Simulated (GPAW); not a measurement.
# SbP (buckled honeycomb monolayer): changed settings of a GW run in GPAW

Aim: change inputs of a GW run on SbP (buckled honeycomb monolayer) and see what moves.

Method: PBE and many-body steps on it, plane waves, in GPAW 26.7.0.

## Step 1: Starting point

The cell holds 2 atoms: 1 P and 1 Sb. Its edges and angles: a = 3.727 Å, b = 3.727 Å, c = 12.300 Å, α = 90.0°, β = 90.0°, γ = 120.0°. Vacuum lies along c.

Structure file:

```
P Sb
1.0
     3.72748    0.00000    0.00000
    -1.86374    3.22810    0.00000
     0.00000    0.00000   12.30000
P Sb
1 1
Direct
  0.33333 0.66667 0.44166
  0.66667 0.33333 0.55834
```

The structure was relaxed with PBE. The runs that relaxed it are not among those shown. Spin-orbit coupling is left out unless a step names it.

## Step 2: Base

This step: GPAW 26.7.0; G0W0 on PBE, plane waves, PAW.

Now the one-shot GW correction: screening in the RPA, then the self-energy of the levels asked for.

run.py

```python
import json
import numpy as np
from gpaw.mpi import world
from gpaw.response.g0w0 import G0W0

gw = G0W0('full.gpw',
    filename='gw',
    kpts=[0, 5],
    bands=(8, 12),
    ecut=24,
    nbands=39,
    truncation='2D',
    integrate_gamma='sphere',
    q0_correction=True,
    frequencies={'type': 'nonlinear', 'domega0': 0.15, 'omega2': 15.0},
    eta=0.1,
    nblocksmax=True)
gw.calculate()
res = {mode: {k: v for k, v in r.items() if k != 'sigma_eskwn'}
       for mode, r in gw.all_results.items()}

if world.rank == 0:
    with open('result.json', 'w') as f:
        json.dump(res, f, default=lambda x: x.tolist())
```

Command:

```sh
mpirun -n 4 gpaw python run.py
```

Numbers of over 12 decimals in the logs are rounded to 6 here.

Log:

```text
Using integrator: PointIntegrator
NonLinearFrequencyDescriptor(from 0.000 to 49.988 eV, 141 points)
Nonperiodic BCs:  [False False  True]
Using integrator: PointIntegrator
NonLinearFrequencyDescriptor(from 0.000 to 49.988 eV, 141 points)
Nonperiodic BCs:  [False False  True]
Applying analytical 2D correction to W:
    Evaluating Gamma point contribution to W on a 15x15x1 grid
  ___  _ _ _
 |   || | | |
 | | || | | |
 |__ ||_____|
 |___|

BZ k-points: Symmetries present (total): 6

  [... matrices ...]
81 k-points: 9 x 9 x 1 Monkhorst-Pack grid
12 k-points in the irreducible part of the Brillouin zone
       k-points in crystal coordinates                weights
   0:     0.00000000    0.00000000    0.00000000          1/81
   1:     0.11111111    0.00000000    0.00000000          6/81
   2:     0.22222222   -0.11111111    0.00000000          6/81
   3:     0.22222222    0.00000000    0.00000000          6/81
   4:     0.33333333   -0.11111111    0.00000000         12/81
   5:     0.33333333    0.00000000    0.00000000          6/81
   6:     0.33333333    0.33333333    0.00000000          2/81
   7:     0.44444444   -0.22222222    0.00000000          6/81
   8:     0.44444444   -0.11111111    0.00000000         12/81
   9:     0.44444444    0.00000000    0.00000000          6/81
          ...
  11:     0.44444444    0.44444444    0.00000000          6/81

Distributing spins, k-points and bands (1 x 2 x 4) over 1 process
Number of blocks: 4

Quasi particle states:
k-points (IBZ indices): [0, 5]
Band range: (8, 12)
  [... matrices ...]
Computational parameters:
Plane wave cut-off: 24 eV
Number of bands: 39
Coulomb cutoff: 2D
Broadening: 0.1 eV

fxc modes: GW
Kernel: RPA
Using full-frequency real axis integration
Summing all q:

Calculating screened Coulomb potential
2D Coulomb truncation
NonLinearFrequencyDescriptor(from 0.000 to 49.988 eV, 141 points)
Removing empty qpoint cache files...

Calculating chi0 body with:
    Ground state adapter containing:
    Number of spins: 1
    Number of kpoints: 81
    Number of irreducible kpoints: 12
    Number of completely occupied states: 10
    Number of partially occupied states: 10
    Occupied states memory: 3.84521484375 M / cpu

    Linear response parametrization:
    q_c: [0.0, 0.0, 0.0]
    Number of frequency points: 141
    Planewave cutoff: 24.0
    Number of bands: 39
    Number of planewaves: 51
    Broadening (eta): 0.1
    comm.size: 4
    kncomm.size: 1
    blockcomm.size: 4

    Memory estimate of potentially large arrays:
        chi0_wGG: 1.399006 M / cpu
Integrating chi0 body.

Symmetries of q_c:
    Direct symmetries (Uq -> q): 6
    Indirect symmetries (TUq -> q): 6
In total 12 allowed symmetries.

  [... matrices ...]
12 groups of equivalent kpoints. 85.185185% reduction.

Integral kind: spectral function
Integrating chi0 head and wings.

Symmetries of q_c:
    Direct symmetries (Uq -> q): 6
    Indirect symmetries (TUq -> q): 6
In total 12 allowed symmetries.

  [... matrices ...]
12 groups of equivalent kpoints. 85.185185% reduction.

Integral kind: spectral function wings

Calculating chi0 body with:
    Ground state adapter containing:
    Number of spins: 1
    Number of kpoints: 81
    Number of irreducible kpoints: 12
    Number of completely occupied states: 10
    Number of partially occupied states: 10
    Occupied states memory: 3.84521484375 M / cpu

[... the further q-points ...]

Results:
f:      Occupation numbers
eps:     KS-eigenvalues [eV]
vxc:     KS vxc [eV]
exx:     Exact exchange [eV]
sigma:   Self-energies [eV]
dsigma:  Self-energy derivatives
Z:       Renormalization factors
qp:      QP-energies [eV]

k-point 0 (0): (0.000, 0.000, 0.000)                GW
band       f     eps     vxc     exx   sigma  dsigma       Z      qp
                                                                   GW
   8   1.000  -1.843 -14.369 -15.600   1.514  -0.333   0.750  -1.631
   9   1.000  -1.843 -14.369 -15.600   1.514  -0.333   0.750  -1.631
  10   0.000   0.496 -13.232  -9.198  -2.298  -0.300   0.769   1.831
  11   0.000   1.846 -13.437  -8.939  -2.522  -0.367   0.731   3.291

k-point 1 (5): (0.333, 0.000, 0.000)                GW
band       f     eps     vxc     exx   sigma  dsigma       Z      qp
                                                                   GW
   8   1.000  -3.209 -13.649 -15.557   1.966  -0.361   0.735  -3.166
   9   1.000  -2.287 -12.760 -14.599   1.724  -0.368   0.731  -2.371
  10   0.000  -0.108 -11.419  -7.964  -2.078  -0.315   0.761   0.939
  11   0.000   1.956 -10.875  -6.668  -2.727  -0.350   0.741   3.053
```

It took 46 s on 4 MPI ranks of Arm Neoverse V1, shared host; peak memory 1.9 GiB.

Numbers from this step:

| Item | Value |
| --- | --- |
| G0W0 gap on the points computed | 2.570 eV |
| least direct G0W0 gap on the computed points | 3.310 eV |
| Z at the valence top | 0.7503 |
| Z at the conduction bottom | 0.7607 |
| starting gap on the mesh | 1.735 eV |
| k of the valence top | 0, 0, 0 |
| k of the conduction bottom | 0.3333, 0, 0 |

The gap on the mesh goes from 1.74 eV to 2.57 eV, a correction of +0.83 eV.

## Step 3: Point outside the list

run.py, as its differences from that of step 2:

```diff
@@ -7,6 +7,6 @@
     filename='gw',
-    kpts=[0, 5],
+    kpts=[17],
     bands=(8, 12),
-    ecut=24,
-    nbands=39,
+    ecut=32,
+    nbands=60,
     truncation='2D',
```

Command:

```sh
mpirun -n 4 gpaw python run.py
```

Log:

```text
Using integrator: PointIntegrator
NonLinearFrequencyDescriptor(from 0.000 to 57.370 eV, 149 points)
Nonperiodic BCs:  [False False  True]
Using integrator: PointIntegrator
NonLinearFrequencyDescriptor(from 0.000 to 57.370 eV, 149 points)
Nonperiodic BCs:  [False False  True]
Applying analytical 2D correction to W:
    Evaluating Gamma point contribution to W on a 15x15x1 grid
  ___  _ _ _
 |   || | | |
 | | || | | |
 |__ ||_____|
 |___|

--- the script ended with ---
IndexError: index 17 is out of bounds for axis 0 with size 12
```

Elapsed: 13 s, on 4 MPI ranks; peak memory 0.67 GiB.

The run stopped with an error after 13 s.

The program's words: IndexError: index 17 is out of bounds for axis 0 with size 12

The fault put into this input: point outside the list.

## Step 4: Side by side

Times are wall times on 4 MPI ranks of Arm Neoverse V1, shared host, good to a factor of about two.

```tsv
run	mesh	bands	screening cutoff (eV)	DFT gap (eV)	gap on the mesh (eV)	direct (eV)	time
base	9×9×1	39	24	1.735	2.570	3.310	46 s
```

## Step 5: Summary of results

```
base         : 2.570 eV
known limits : not at the basis limit; no spin-orbit coupling
```

Bands and cutoff are finite, so the gap is not at the basis limit. The miss can reach some tenths of an eV and take either sign; the mesh is an error of its own. These stock PAW sets were not made for GW. In the G0W0 run levels were corrected at 2 k points alone, so a gap called «on the mesh» is the least over those, and an edge elsewhere would be missed. Mesh or cutoff lie under what a gap needs, so these runs test behaviour and cost; their gaps are not to be quoted. The many-body steps are scalar-relativistic: spin-orbit coupling is not in them.

[Paths, hosts, dates, memory and timing lines, banners, echoed tables and standing remarks are left out of the program output.]

[Logs are printed without paths, hosts, clocks, repeated set-up lines and the standing remarks that a program may print on its own settings, such as how far it seeks lower states.]

[Runs of the session that timed out or met a known fault of the program may be left out.]

[Hosts, paths, dates, database ids (printed as entryN), source tags and the programs' standing remarks are cut or masked in the printed files.]
